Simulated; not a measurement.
# A frame of polycarbonate of ethylene with Li+ FSI- (capped chains of 2 units) from 250 K (94 atoms) under strain, part 2 of 4

How stiff is a frame of polycarbonate of ethylene with Li+ FSI- (capped chains of 2 units) from 250 K (94 atoms), and how do its levels respond to strain?

Kohn-Sham DFT, PBE+D3(BJ), PAW (set soft_2), plane waves.

The cell: 24 C, 22 O, 42 H, 1 N, 2 S, 2 F and 1 Li. The network of contacts between molecules at the start is that of the classical potential that made the cell. Only the Γ point is sampled.

So far. Step 2 (Single point at the start): The r.m.s. force at the start is 0.99 eV/Å.

**3. Cell and atoms relaxed**

The cell is relaxed with the atoms, since the starting lattice needn't suit this functional.

Contents of input.yaml:

```yaml
crystal:
  lattice:
    - [9.81011, 0.0, 0.0]
    - [0.0, 9.81011, 0.0]
    - [0.0, 0.0, 9.81011]
  atoms:
    [... the 94 atom lines of step 2 ...]
kpoints:
  mp_grid: { grid: [1, 1, 1] }
hamiltonian:
  xc: pbe
  dispersion: d3bj
scf:
  occupations: { method: fixed }
output:
  forces: true
relax:
  f_tol: 0.05
  max_steps: 150
  cell: {}
```

Run with:

```bash
$ dft run input.yaml --threads 4 --pin off --max-ram 8192MiB --backend cpu --events-out ev --progress --plain --runs-dir out
```

Numbers of over 12 decimals in the logs are rounded to 6 here.

Output:

```text
[...]
Crystal: 94 atoms, lattice volume = 944.108 Å³
Basis set: ecut = 420 eV, 18349 PW (Γ), exchange–correlation on 144×144×144 points (8 copies of the dense FFT grid, shifted against one another)
Bands: 246, of which v1, the nominal top of the filled ones, is band 152 counted from 1 (151 counted from 0)
Symmetry: 1 space group operations
[...]
k-points: 1
[...]
SCF iter   1: F=—  HF=-23177.482736 eV  |F-HF|=—  |Δ(HF+E_count)|=         —  Δρ=5.22e-3  dr2=3.60e-1  ethr=1.77e-3  ⟨swp⟩=4.0  Hψ=849  notcnv=0  defer=91
[...]
SCF iter   5: F=—  HF=-23177.376009 eV  |F-HF|=—  |Δ(HF+E_count)|=   8.25e-4  Δρ=2.12e-4  dr2=5.24e-4  ethr=1.45e-6  ⟨swp⟩=2.0  Hψ=288  notcnv=0  defer=41
[...]
SCF iter   9: F=—  HF=-23177.377067 eV  |F-HF|=—  |Δ(HF+E_count)|=   1.13e-7  Δρ=5.54e-6  dr2=2.55e-7  ethr=6.94e-10  ⟨swp⟩=2.0  Hψ=304  notcnv=0  defer=39
SCF iter  10: F=-23177.377067 eV  HF=-23177.377067 eV  |F-HF|=2.72e-9  |Δ(HF+E_count)|=   6.35e-8  Δρ=2.01e-6  dr2=3.71e-8  ethr=3.29e-11  ⟨swp⟩=5.0  Hψ=617  notcnv=0
SCF 1 converged in 10 iterations: F = -23177.377067 eV  dr2 = 3.71e-8
[...]
relax step   1: F+E_penalty+E_count = -23177.37706736 eV  Δ(F+E_penalty+E_count) = +0.000e0 eV  max|allowed force component| = 4.108e0 eV/Å  Δτ_max = 0.0000 Å  P = +2.958 GPa  Ω = 944.108 Å³  (10 SCF iters, dr2 threshold 1.00e-7 eV, accepted)
[... from here on, the SCF cycles and remarks between the steps are left out ...]
relax step   2: F+E_penalty+E_count = -23180.53315251 eV  Δ(F+E_penalty+E_count) = -3.156e0 eV  max|allowed force component| = 2.615e0 eV/Å  Δτ_max = 0.1936 Å  P = -0.000 GPa  Ω = 979.097 Å³  energy of the carried Pulay correction = -1.248e-1 eV  (9 SCF iters, dr2 threshold 9.40e-6 eV, accepted)
relax step   3: F+E_penalty+E_count = -23181.40526398 eV  Δ(F+E_penalty+E_count) = -8.721e-1 eV  max|allowed force component| = 1.381e0 eV/Å  Δτ_max = 0.1928 Å  P = -0.973 GPa  Ω = 978.207 Å³  energy of the carried Pulay correction = -1.217e-1 eV  (8 SCF iters, dr2 threshold 9.40e-6 eV, accepted)
relax step   4: F+E_penalty+E_count = -23181.82941618 eV  Δ(F+E_penalty+E_count) = -4.242e-1 eV  max|allowed force component| = 7.072e-1 eV/Å  Δτ_max = 0.1949 Å  P = -0.552 GPa  Ω = 960.201 Å³  energy of the carried Pulay correction = -5.797e-2 eV  (8 SCF iters, dr2 threshold 9.40e-6 eV, accepted)
relax step   5: F+E_penalty+E_count = -23181.97699405 eV  Δ(F+E_penalty+E_count) = -1.476e-1 eV  max|allowed force component| = 3.091e-1 eV/Å  Δτ_max = 0.1900 Å  P = -0.166 GPa  Ω = 958.112 Å³  energy of the carried Pulay correction = -5.050e-2 eV  (8 SCF iters, dr2 threshold 9.40e-6 eV, accepted)
relax step   6: F+E_penalty+E_count = -23182.05284976 eV  Δ(F+E_penalty+E_count) = -7.586e-2 eV  max|allowed force component| = 2.149e-1 eV/Å  Δτ_max = 0.1807 Å  P = -0.103 GPa  Ω = 955.304 Å³  energy of the carried Pulay correction = -4.044e-2 eV  (8 SCF iters, dr2 threshold 5.97e-6 eV, accepted)
relax step   7: F+E_penalty+E_count = -23182.09459211 eV  Δ(F+E_penalty+E_count) = -4.174e-2 eV  max|allowed force component| = 1.787e-1 eV/Å  Δτ_max = 0.1402 Å  P = -0.052 GPa  Ω = 954.653 Å³  energy of the carried Pulay correction = -3.810e-2 eV  (8 SCF iters, dr2 threshold 2.89e-6 eV, accepted)
relax step   8: F+E_penalty+E_count = -23182.11123895 eV  Δ(F+E_penalty+E_count) = -1.665e-2 eV  max|allowed force component| = 2.808e-1 eV/Å  Δτ_max = 0.1599 Å  P = -0.075 GPa  Ω = 957.085 Å³  energy of the carried Pulay correction = -4.682e-2 eV  (9 SCF iters, dr2 threshold 2.00e-6 eV, accepted)
relax step   9: F+E_penalty+E_count = -23182.13310116 eV  Δ(F+E_penalty+E_count) = -2.186e-2 eV  max|allowed force component| = 3.087e-1 eV/Å  Δτ_max = 0.1832 Å  P = -0.193 GPa  Ω = 956.281 Å³  energy of the carried Pulay correction = -4.394e-2 eV  (8 SCF iters, dr2 threshold 4.93e-6 eV, accepted)
relax step  10: F+E_penalty+E_count = -23182.15155013 eV  Δ(F+E_penalty+E_count) = -1.845e-2 eV  max|allowed force component| = 2.221e-1 eV/Å  Δτ_max = 0.1295 Å  P = +0.008 GPa  Ω = 955.560 Å³  energy of the carried Pulay correction = -4.135e-2 eV  (7 SCF iters, dr2 threshold 5.96e-6 eV, accepted)
relax step  11: F+E_penalty+E_count = -23182.16198008 eV  Δ(F+E_penalty+E_count) = -1.043e-2 eV  max|allowed force component| = 1.669e-1 eV/Å  Δτ_max = 0.1681 Å  P = -0.244 GPa  Ω = 955.089 Å³  energy of the carried Pulay correction = -3.966e-2 eV  (8 SCF iters, dr2 threshold 3.08e-6 eV, accepted)
relax step  12: F+E_penalty+E_count = -23182.16831514 eV  Δ(F+E_penalty+E_count) = -6.335e-3 eV  max|allowed force component| = 2.062e-1 eV/Å  Δτ_max = 0.0703 Å  P = +0.072 GPa  Ω = 954.713 Å³  energy of the carried Pulay correction = -3.831e-2 eV  (7 SCF iters, dr2 threshold 1.74e-6 eV, accepted)
[...]
relax step  21: F+E_penalty+E_count = -23182.21509186 eV  Δ(F+E_penalty+E_count) = -1.103e-3 eV  max|allowed force component| = 9.917e-2 eV/Å  Δτ_max = 0.0977 Å  P = -0.071 GPa  Ω = 953.735 Å³  energy of the carried Pulay correction = -3.480e-2 eV  (9 SCF iters, dr2 threshold 2.92e-7 eV, accepted)
relax step  22: F+E_penalty+E_count = -23182.21536832 eV  Δ(F+E_penalty+E_count) = -2.765e-4 eV  max|allowed force component| = 2.466e-1 eV/Å  Δτ_max = 0.1291 Å  P = -0.179 GPa  Ω = 954.079 Å³  energy of the carried Pulay correction = -3.603e-2 eV  (9 SCF iters, dr2 threshold 6.15e-7 eV, accepted)
relax step  23: F+E_penalty+E_count = -23182.21880937 eV  Δ(F+E_penalty+E_count) = -3.441e-3 eV  max|allowed force component| = 8.172e-2 eV/Å  Δτ_max = 0.0312 Å  P = -0.047 GPa  Ω = 954.041 Å³  energy of the carried Pulay correction = -3.590e-2 eV  (6 SCF iters, dr2 threshold 3.80e-6 eV, accepted)
relax step  24: F+E_penalty+E_count = -23182.22079918 eV  Δ(F+E_penalty+E_count) = -1.990e-3 eV  max|allowed force component| = 4.354e-2 eV/Å  Δτ_max = 0.0491 Å  P = +0.005 GPa  Ω = 954.344 Å³  energy of the carried Pulay correction = -3.699e-2 eV  (8 SCF iters, dr2 threshold 4.17e-7 eV, accepted)
relax step  25: F+E_penalty+E_count = -23182.21572659 eV  Δ(F+E_penalty+E_count) = +5.073e-3 eV  max|allowed force component| = 1.077e-1 eV/Å  Δτ_max = 0.1495 Å  P = -0.058 GPa  Ω = 956.481 Å³  energy of the carried Pulay correction = -4.466e-2 eV  (12 SCF iters, accepted)
relax step  26: F+E_penalty+E_count = -23182.21781654 eV  Δ(F+E_penalty+E_count) = -2.090e-3 eV  max|allowed force component| = 4.315e-2 eV/Å  Δτ_max = 0.0100 Å  P = -0.027 GPa  Ω = 956.532 Å³  energy of the carried Pulay correction = -4.484e-2 eV  (6 SCF iters, dr2 threshold 7.25e-7 eV, accepted)
relax step  27: F+E_penalty+E_count = -23182.29774083 eV  Δ(F+E_penalty+E_count) = -7.992e-2 eV  max|allowed force component| = 4.246e-2 eV/Å  Δτ_max = 0.0000 Å  P = +0.055 GPa  Ω = 956.532 Å³  stress off target by 1.67e-1 GPa  SCF on the basis re-selected at this cell (its energy is not comparable with the rows above)  (7 SCF iters)
relax step  28: F+E_penalty+E_count = -23182.26310591 eV  Δ(F+E_penalty+E_count) = +3.463e-2 eV  max|allowed force component| = 4.935e-2 eV/Å  Δτ_max = 0.0594 Å  P = -0.005 GPa  Ω = 968.304 Å³  energy of the carried Pulay correction = -3.881e-2 eV  (10 SCF iters, dr2 threshold 6.98e-8 eV, accepted)
relax step  29: F+E_penalty+E_count = -23182.27566247 eV  Δ(F+E_penalty+E_count) = -1.256e-2 eV  max|allowed force component| = 9.100e-2 eV/Å  Δτ_max = 0.0874 Å  P = -0.091 GPa  Ω = 965.719 Å³  energy of the carried Pulay correction = -2.982e-2 eV  (11 SCF iters, dr2 threshold 8.79e-9 eV, accepted)
relax step  30: F+E_penalty+E_count = -23182.28624069 eV  Δ(F+E_penalty+E_count) = -1.058e-2 eV  max|allowed force component| = 3.065e-2 eV/Å  Δτ_max = 0.0309 Å  P = +0.002 GPa  Ω = 962.947 Å³  energy of the carried Pulay correction = -2.027e-2 eV  (7 SCF iters, dr2 threshold 5.18e-7 eV, accepted)
relax step  31: F+E_penalty+E_count = -23182.28271601 eV  Δ(F+E_penalty+E_count) = +3.525e-3 eV  max|allowed force component| = 1.929e-2 eV/Å  Δτ_max = 0.0254 Å  P = -0.016 GPa  Ω = 964.346 Å³  energy of the carried Pulay correction = -2.484e-2 eV  (11 SCF iters, accepted)
relax step  32: F+E_penalty+E_count = -23182.30896584 eV  Δ(F+E_penalty+E_count) = -2.625e-2 eV  max|allowed force component| = 1.921e-2 eV/Å  Δτ_max = 0.0000 Å  P = +0.002 GPa  Ω = 964.346 Å³  stress off target by 5.70e-2 GPa  SCF on the basis re-selected at this cell (its energy is not comparable with the rows above)  (6 SCF iters)
relax step  33: F+E_penalty+E_count = -23182.30022245 eV  Δ(F+E_penalty+E_count) = +8.743e-3 eV  max|allowed force component| = 1.236e-1 eV/Å  Δτ_max = 0.0945 Å  P = -0.050 GPa  Ω = 967.886 Å³  energy of the carried Pulay correction = -1.088e-2 eV  (11 SCF iters, dr2 threshold 8.12e-9 eV, accepted)
relax step  34: F+E_penalty+E_count = -23182.30190556 eV  Δ(F+E_penalty+E_count) = -1.683e-3 eV  max|allowed force component| = 4.427e-2 eV/Å  Δτ_max = 0.0366 Å  P = +0.012 GPa  Ω = 967.708 Å³  energy of the carried Pulay correction = -1.014e-2 eV  (7 SCF iters, dr2 threshold 9.55e-7 eV, accepted)
relax step  35: F+E_penalty+E_count = -23182.31414509 eV  Δ(F+E_penalty+E_count) = -1.224e-2 eV  max|allowed force component| = 4.460e-2 eV/Å  Δτ_max = 0.0000 Å  P = +0.015 GPa  Ω = 967.708 Å³  stress off target by 4.84e-2 GPa  SCF on the basis re-selected at this cell (its energy is not comparable with the rows above)  (7 SCF iters)
[...]
SCF converged after 7 iterations
Free energy (F): -23182.314145 eV
[...]
Internal energy: -23182.314145 eV  (E = F + TS)
E sigma→0 (E₀):  -23182.314145 eV
Fermi energy:    -0.603606 eV
[...]
Σ components = -23182.314145   (vs F -23182.314145, Δ=0.00e0)
--- Forces (eV/Å), atoms counted from 1 ---
  atom   1  C     -0.00545312     0.00062738    -0.00245392
  atom   2  O     -0.00100945    -0.01095492     0.00407429
  atom   3  C     -0.00210494     0.01198357     0.00113887
  atom   4  O     -0.00437458    -0.00588345    -0.00636130
[...]
atom  94  Li    -0.00686921    -0.00244831    -0.00313542
  max |Σ_I F_I| component: 8.17e-6 eV/Å
--- Stress (GPa, compression-positive) ---
        0.036554      -0.000468      -0.013305
       -0.000469      -0.019639       0.017137
       -0.013305       0.017138       0.028835
  P = ⅓ Tr σ = 0.0152 GPa (0.152 kbar)
--- Relaxed structure (32 steps of the walk, 31 accepted, 3 SCFs on fresh bases) ---
  F+E_penalty+E_count = -23182.31414509 eV   max|allowed force component| = 4.460e-2 eV/Å   (the final SCF, on the basis selected at the relaxed cell)
  cell:  # Å, volume = 967.7078 Å³
    - [9.934113, -0.042811, -0.00785602]
    - [-0.042811, 9.723190, 0.246101]
    - [-0.00785602, 0.246101, 10.025008]
  atoms:
    - { symbol: C, position: [0.228573, 0.159784, 0.864744] }
    - { symbol: O, position: [0.199525, 0.099813, 0.738046] }
    - { symbol: C, position: [0.290165, 0.111053, 0.640391] }
    - { symbol: O, position: [0.268683, 0.063497, 0.531923] }
[...]
- { symbol: Li, position: [0.203164, 0.127991, 0.355404] }
```

Run time: 2.7 min. Hardware: 4 threads of Arm Neoverse V2, shared host; peak memory 1.1 GiB.

The relaxation converged after 32 steps, with a largest force component of 0.045 eV/Å.

**4. Single point at the relaxed geometry**

The electronic structure is read at the final geometry, in a run of its own.

Contents of input.yaml:

```yaml
crystal:
  lattice:
    - [9.93411, -0.04281, -0.00786]
    - [-0.04281, 9.72319, 0.2461]
    - [-0.00786, 0.2461, 10.02501]
  atoms:
    - { symbol: C, position: [0.22857, 0.15978, 0.86474] }
    - { symbol: O, position: [0.19953, 0.09981, 0.73805] }
    - { symbol: C, position: [0.29017, 0.11105, 0.64039] }
    - { symbol: O, position: [0.26868, 0.0635, 0.53192] }
    - { symbol: O, position: [0.40228, 0.17734, 0.67604] }
    - { symbol: C, position: [0.50911, 0.19424, 0.57777] }
    [... 82 atom lines left out ...]
    - { symbol: F, position: [0.41457, 0.62722, 0.32875] }
    - { symbol: S, position: [0.47511, 0.01509, 0.23655] }
    - { symbol: O, position: [0.36646, 0.11392, 0.24307] }
    - { symbol: O, position: [0.60845, 0.06019, 0.27399] }
    - { symbol: F, position: [0.48701, 0.99507, 0.07728] }
    - { symbol: Li, position: [0.20316, 0.12799, 0.3554] }
kpoints:
  mp_grid: { grid: [1, 1, 1] }
hamiltonian:
  xc: pbe
  dispersion: d3bj
scf:
  occupations: { method: fixed }
output:
  forces: true
  stress: true
  populations: true
  dos:
    method: { smearing: { sigma: 0.08 } }
    de: 0.1
    projected: { site_lists: { C: [C], F: [F], H: [H], Li: [Li], "N": ["N"] } }
  eigenvalues: true
  write_density: true
  write_potential: true
  volumetric_format: npy
  elf: true
```

Output:

```text
[...]
Crystal: 94 atoms, lattice volume = 967.708 Å³
Basis set: ecut = 420 eV, 18925 PW (Γ), exchange–correlation on 144×144×144 points (8 copies of the dense FFT grid, shifted against one another)
Bands: 246, of which v1, the nominal top of the filled ones, is band 152 counted from 1 (151 counted from 0)
Symmetry: 1 space group operations
[...]
k-points: 1
[...]
SCF iter   1: F=—  HF=-23182.418518 eV  |F-HF|=—  |Δ(HF+E_count)|=         —  Δρ=4.58e-3  dr2=3.37e-1  ethr=1.77e-3  ⟨swp⟩=4.0  Hψ=940  notcnv=0  defer=91
[...]
SCF iter  10: F=-23182.314142 eV  HF=-23182.314142 eV  |F-HF|=4.79e-9  |Δ(HF+E_count)|=   4.43e-8  Δρ=1.54e-6  dr2=2.34e-8  ethr=3.29e-11  ⟨swp⟩=23.0  Hψ=2223  notcnv=0
SCF 1 converged in 10 iterations: F = -23182.314142 eV  dr2 = 2.34e-8
[...]
SCF converged after 10 iterations
Free energy (F): -23182.314142 eV
[...]
Internal energy: -23182.314142 eV  (E = F + TS)
E sigma→0 (E₀):  -23182.314142 eV
Fermi energy:    -0.603801 eV
[...]
--- Forces (eV/Å), atoms counted from 1 ---
  atom   1  C     -0.00239213     0.00141779    -0.00028057
  atom   2  O     -0.00109627    -0.01179950     0.00170522
  atom   3  C     -0.00301959     0.01294319     0.00223179
  atom   4  O     -0.00350446    -0.00554612    -0.00512308
  atom   5  O      0.00743029    -0.00183395    -0.00142824
  atom   6  C      0.00256401     0.00494096     0.00591433
  atom   7  C     -0.00612135     0.00621094    -0.00026242
  atom   8  O      0.00593077    -0.00809283    -0.00506621
  atom   9  C     -0.01017986    -0.01245245     0.00903276
  atom  10  O      0.00356171     0.00418433    -0.00321834
  atom  11  O      0.00008005     0.00829726     0.00082373
  atom  12  C     -0.00426869    -0.00862515    -0.00399690
  atom  13  C     -0.01148640     0.00012355    -0.00177092
  atom  14  C     -0.00060948    -0.00302652     0.00737791
[...]
atom  93  F      0.00101288    -0.00068684    -0.00374170
  atom  94  Li    -0.00675023    -0.00236934    -0.00314443
  max |Σ_I F_I| component: 2.70e-5 eV/Å
--- Stress (GPa, compression-positive) ---
        0.037859      -0.000408      -0.012902
       -0.000409      -0.018630       0.016897
       -0.012901       0.016899       0.028820
  P = ⅓ Tr σ = 0.0160 GPa (0.160 kbar)
--- Band table (eV) ---
[...]
--- Löwdin populations: 94 sites ---
  site symbol       q [e]
     0      C      4.2210
     1      O      6.2510
     2      C      3.2793
[...]
93     Li      2.2404
  spilling = 0.014025 (of n_electrons = 304.000000)
```

It took 8.3 s on 4 threads; peak memory 1.1 GiB.

The run gave:

```
free energy                                      : -23182.3141 eV
free energy per atom                             : -246.6204 eV/atom
SCF cycles                                       : 10
pressure                                         : 0.01602 GPa
r.m.s. force component                           : 0.00743 eV/Å
longest force                                    : 0.04928 eV/Å
Fermi energy                                     : -0.6038 eV
gap (highest filled to lowest empty level) : 5.581 eV
spilling of the projection                       : 0.01402
```

**5. Volume -3 %**

The relaxed cell is scaled evenly and the atoms are relaxed again; the stress at the end gives one point of P(V).

input.yaml, the sections that differ from step 4:

```yaml
crystal:
  lattice:
    - [9.83376, -0.04238, -0.00778]
    - [-0.04238, 9.62497, 0.24361]
    - [-0.00778, 0.24361, 9.92374]
  atoms:
    [... the 94 atom lines of step 4 ...]
output:
  forces: true
  eigenvalues: true
  stress: true
relax:
  f_tol: 0.05
  max_steps: 70
# kpoints, hamiltonian, scf: as in step 4
```

Output:

```text
Warning: output.stress: scf.convergence.dr2_threshold = 1e-7 eV (the SCF's general default) is looser than the 9.4e-9 eV advised for a printed stress (1e-10 eV for each atom of the cell: 94). What an SCF threshold leaves in a stress goes as its square root, and in the free energy as the threshold itself, and one threshold admits the most on a small cell: [...]
[...]
Crystal: 94 atoms, lattice volume = 938.677 Å³
Basis set: ecut = 420 eV, 18335 PW (Γ), exchange–correlation on 144×144×144 points (8 copies of the dense FFT grid, shifted against one another)
Bands: 246, of which v1, the nominal top of the filled ones, is band 152 counted from 1 (151 counted from 0)
Symmetry: 1 space group operations
[...]
k-points: 1
[...]
SCF iter   1: F=—  HF=-23182.102165 eV  |F-HF|=—  |Δ(HF+E_count)|=         —  Δρ=4.75e-3  dr2=3.50e-1  ethr=1.77e-3  ⟨swp⟩=4.0  Hψ=941  notcnv=0  defer=90
[...]
SCF iter   7: F=-23181.990212 eV  HF=-23181.990211 eV  |F-HF|=5.93e-7  |Δ(HF+E_count)|=   5.92e-6  Δρ=2.84e-5  dr2=6.35e-6  ethr=2.06e-8  ⟨swp⟩=16.0  Hψ=1741  notcnv=0
SCF 1 converged in 7 iterations: F = -23181.990212 eV  dr2 = 6.35e-6
[...]
relax step   1: F+E_penalty+E_count = -23181.99021191 eV  Δ(F+E_penalty+E_count) = +0.000e0 eV  max|allowed force component| = 1.089e0 eV/Å  Δτ_max = 0.0000 Å  (7 SCF iters, dr2 threshold 6.25e-5 eV, accepted)
[...]
relax step   2: F+E_penalty+E_count = -23182.24322407 eV  Δ(F+E_penalty+E_count) = -2.530e-1 eV  max|allowed force component| = 4.912e-1 eV/Å  Δτ_max = 0.0441 Å  (6 SCF iters, dr2 threshold 7.42e-5 eV, accepted)
[...]
relax step   3: F+E_penalty+E_count = -23182.28237820 eV  Δ(F+E_penalty+E_count) = -3.915e-2 eV  max|allowed force component| = 1.185e-1 eV/Å  Δτ_max = 0.0652 Å  (6 SCF iters, dr2 threshold 1.51e-5 eV, accepted)
relax step   4: F+E_penalty+E_count = -23182.28530141 eV  Δ(F+E_penalty+E_count) = -2.923e-3 eV  max|allowed force component| = 1.194e-1 eV/Å  Δτ_max = 0.0533 Å  (9 SCF iters, accepted)
relax step   5: F+E_penalty+E_count = -23182.28792632 eV  Δ(F+E_penalty+E_count) = -2.625e-3 eV  max|allowed force component| = 8.301e-2 eV/Å  Δτ_max = 0.0219 Å  (7 SCF iters, accepted)
relax step   6: F+E_penalty+E_count = -23182.28849080 eV  Δ(F+E_penalty+E_count) = -5.645e-4 eV  max|allowed force component| = 5.117e-2 eV/Å  Δτ_max = 0.0080 Å  (5 SCF iters, dr2 threshold 3.33e-6 eV, accepted)
[...]
relax step   7: F+E_penalty+E_count = -23182.28888363 eV  Δ(F+E_penalty+E_count) = -3.928e-4 eV  max|allowed force component| = 2.595e-2 eV/Å  Δτ_max = 0.0078 Å  (7 SCF iters, accepted)
SCF converged after 7 iterations
Free energy (F): -23182.288884 eV
[...]
Internal energy: -23182.288884 eV  (E = F + TS)
E sigma→0 (E₀):  -23182.288884 eV
Fermi energy:    -0.451725 eV
[...]
--- Forces (eV/Å), atoms counted from 1 ---
  atom   1  C     -0.00429735    -0.00303598    -0.00832510
  atom   2  O      0.00284617     0.00057714     0.00450383
  atom   3  C      0.00215039    -0.00266134     0.00846420
  atom   4  O     -0.00494400    -0.00112823    -0.00607828
  atom   5  O      0.00166820     0.00176105    -0.00709332
  atom   6  C     -0.00391395     0.00304398     0.00624684
  atom   7  C     -0.00266823     0.00572321     0.00411298
  atom   8  O      0.00481031    -0.00465202    -0.00420996
  atom   9  C     -0.01106370    -0.00037207     0.00415725
  atom  10  O      0.00590999    -0.00054499    -0.00317784
  atom  11  O      0.00692681     0.00075370     0.00474068
  atom  12  C     -0.00619243     0.00070579    -0.00286751
  atom  13  C     -0.00056138     0.00045810    -0.00351452
  atom  14  C      0.00112155    -0.00012444     0.00183417
[...]
atom  93  F     -0.00128831     0.00302783     0.01416091
  atom  94  Li    -0.00084425    -0.00408288    -0.00078118
  max |Σ_I F_I| component: 8.03e-5 eV/Å
--- Stress (GPa, compression-positive) ---
        0.261722      -0.068396       0.004569
       -0.068397       0.266862       0.041908
        0.004569       0.041910       0.267043
  P = ⅓ Tr σ = 0.2652 GPa (2.652 kbar)
--- Band table (eV) ---
[...]
--- Relaxed structure (7 steps of the walk, 7 accepted, 0 SCFs on fresh bases) ---
  F+E_penalty+E_count = -23182.28888363 eV   max|allowed force component| = 2.595e-2 eV/Å
  atoms:
    - { symbol: C, position: [0.229435, 0.159519, 0.868272] }
    - { symbol: O, position: [0.199738, 0.097441, 0.741070] }
    - { symbol: C, position: [0.290243, 0.109097, 0.641572] }
    - { symbol: O, position: [0.267829, 0.060315, 0.532459] }
[...]
- { symbol: Li, position: [0.203733, 0.127567, 0.354628] }
```

Run time: 41 s. Hardware: 4 threads; peak memory 1.1 GiB; 2.6 min of CPU time.

The program notes that the SCF threshold is loose for the stress.

The relaxation converged after 7 steps, 0.299 eV below its start, with a largest force component of 0.026 eV/Å.

Volume -3 %: the energy stands 0.0253 eV above that of the reference, at a pressure of 0.265 GPa.

(Part 2 of 4 ends here.)

[Logs are printed without paths, hosts, clocks, repeated set-up lines and the standing remarks that a program may print on its own settings, such as how far it seeks lower states.]

[Hosts, paths, dates, database ids (printed as entryN), source tags and the programs' standing remarks are cut or masked in the printed files.]
